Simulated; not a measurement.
**Os(0001) + 1 layer Re(0001) / 5.0 Å vacuum / Os(0001) under bias**

Aim: the current through Os(0001) + 1 layer Re(0001) / 5.0 Å vacuum / Os(0001) against voltage, with the density solved under bias.

Program: an electronic-structure code. Level of theory: plane-wave DFT, PBE, PAW files; density and current solved under bias between two reservoirs (Landauer), atoms on ideal sites; PAW set soft_1. Results are calculated unless marked as measured.

The cell holds 25 atoms: 24 Os and 1 Re. Its edges and angles: a = 2.734 Å, b = 2.734 Å, c = 68.733 Å, α = 90.0°, β = 90.0°, γ = 120.0°. It derives from Os and Re. Regions: left lead, 13 atoms (12 Os and 1 Re); right lead, 12 atoms (12 Os). Vacuum lies along c.

```yaml
conductance_at_0_v: 9.1e13 S/m²
current_density_at_minus_1_v: -8.58e13 A/m²
current_density_at_minus_0p5_v: -4.29e13 A/m²
current_density_at_0p5_v: 5.22e13 A/m²
current_density_at_1_v: 1.05e14 A/m²
voltage_drop_at_1_v: 0.926 V
```

In words: The junction passes 1.0e14 A/m² at 1 V and has a conductance of 9.1e13 S/m² at 0 V. With 0.076 G0 per surface cell the junction lies between tunnelling and contact. 92.6 % of the bias falls between the cuts in the two leads at 1 V, the rest at the reservoirs. From 0.5 to 1 V in size, I/V changes by a factor of 1.0 on the positive branch (near linear) and 1.00 on the negative one (near linear). At ±1 V the current is 1.2 times larger when the lower lead has the higher Fermi level, and the half mesh gives the same sense (1.4). The leads' potential fails to repeat by up to 88 meV, more than the few hundredths of an eV wanted. On every other k-point the current differs by up to 11 % (at -1 V), so the mesh isn't converged. Spin-orbit coupling is left out, which matters for Os and Re. Re(0001) is compressed by 0.97 % in plane to fit Os(0001).

What was the input of the first run?

A: The input that was run:

The input, input.yaml:

```yaml
crystal:
  lattice:
    - [2.7341, 0.0, 0.0]
    - [-1.36705, 2.3678000565, 0.0]
    - [0.0, 0.0, 68.7330496857]
  atoms:
    - { symbol: Os, position: [0.3333333333, 0.6666666667, 0.1018432913] }
    - { symbol: Os, position: [0.6666666667, 0.3333333333, 0.1332670388] }
    - { symbol: Os, position: [0.3333333333, 0.6666666667, 0.1646907863] }
    - { symbol: Os, position: [0.6666666667, 0.3333333333, 0.1961145339] }
    - { symbol: Os, position: [0.3333333333, 0.6666666667, 0.2275382814] }
    - { symbol: Os, position: [0.6666666667, 0.3333333333, 0.2589620289] }
    - { symbol: Os, position: [0.3333333333, 0.6666666667, 0.2903857764] }
    - { symbol: Os, position: [0.6666666667, 0.3333333333, 0.321809524] }
    - { symbol: Os, position: [0.3333333333, 0.6666666667, 0.3532332715] }
    - { symbol: Os, position: [0.6666666667, 0.3333333333, 0.384657019] }
    - { symbol: Os, position: [0.3333333333, 0.6666666667, 0.4160807665] }
    - { symbol: Os, position: [0.6666666667, 0.3333333333, 0.4475045141] }
    - { symbol: Re, position: [0.3333333333, 0.6666666667, 0.4797502779] }
    - { symbol: Os, position: [0.3333333333, 0.6666666667, 0.5524954859] }
    - { symbol: Os, position: [0.6666666667, 0.3333333333, 0.5839192335] }
    - { symbol: Os, position: [0.3333333333, 0.6666666667, 0.615342981] }
    - { symbol: Os, position: [0.6666666667, 0.3333333333, 0.6467667285] }
    - { symbol: Os, position: [0.3333333333, 0.6666666667, 0.678190476] }
    - { symbol: Os, position: [0.6666666667, 0.3333333333, 0.7096142236] }
    - { symbol: Os, position: [0.3333333333, 0.6666666667, 0.7410379711] }
    - { symbol: Os, position: [0.6666666667, 0.3333333333, 0.7724617186] }
    - { symbol: Os, position: [0.3333333333, 0.6666666667, 0.8038854661] }
    - { symbol: Os, position: [0.6666666667, 0.3333333333, 0.8353092137] }
    - { symbol: Os, position: [0.3333333333, 0.6666666667, 0.8667329612] }
    - { symbol: Os, position: [0.6666666667, 0.3333333333, 0.8981567087] }
kpoints:
  mp_grid: { grid: [8, 8, 1] }
hamiltonian:
  xc: pbe
  pseudopotentials: { kind: paw, paw: { folder: soft_1 } }
scf:
  occupations: { method: fermi_dirac, width: 0.1 }
  max_iter: 80
output:
  current_voltage:
    leads: [[5, 7], [18, 20]]
    bias: [0.5, -0.5, 1.0, -1.0]
    kmesh: [18, 18]
    de: 0.036
    electrode_ends: [12, 13]
  write_potential: true
  write_density: true
  volumetric_format: npy
  elf: true
```

Command:

```console
> dft run input.yaml --threads 4 --pin off --max-ram 15360MiB --backend cpu --events-out ev --progress --plain --runs-dir out
```

Cost of the run (SCF and current under bias, PBE, ReOs24, 25 atoms, k-mesh 8×8×1, cutoff 420 eV): 18 min of wall time on 4 threads of Arm Neoverse V1, shared host.

[Logs are printed without paths, hosts, clocks, repeated set-up lines and the standing remarks that a program may print on its own settings, such as how far it seeks lower states.]

[Hosts, paths, dates, database ids (printed as entryN), source tags and the programs' standing remarks are cut or masked in the printed files.]
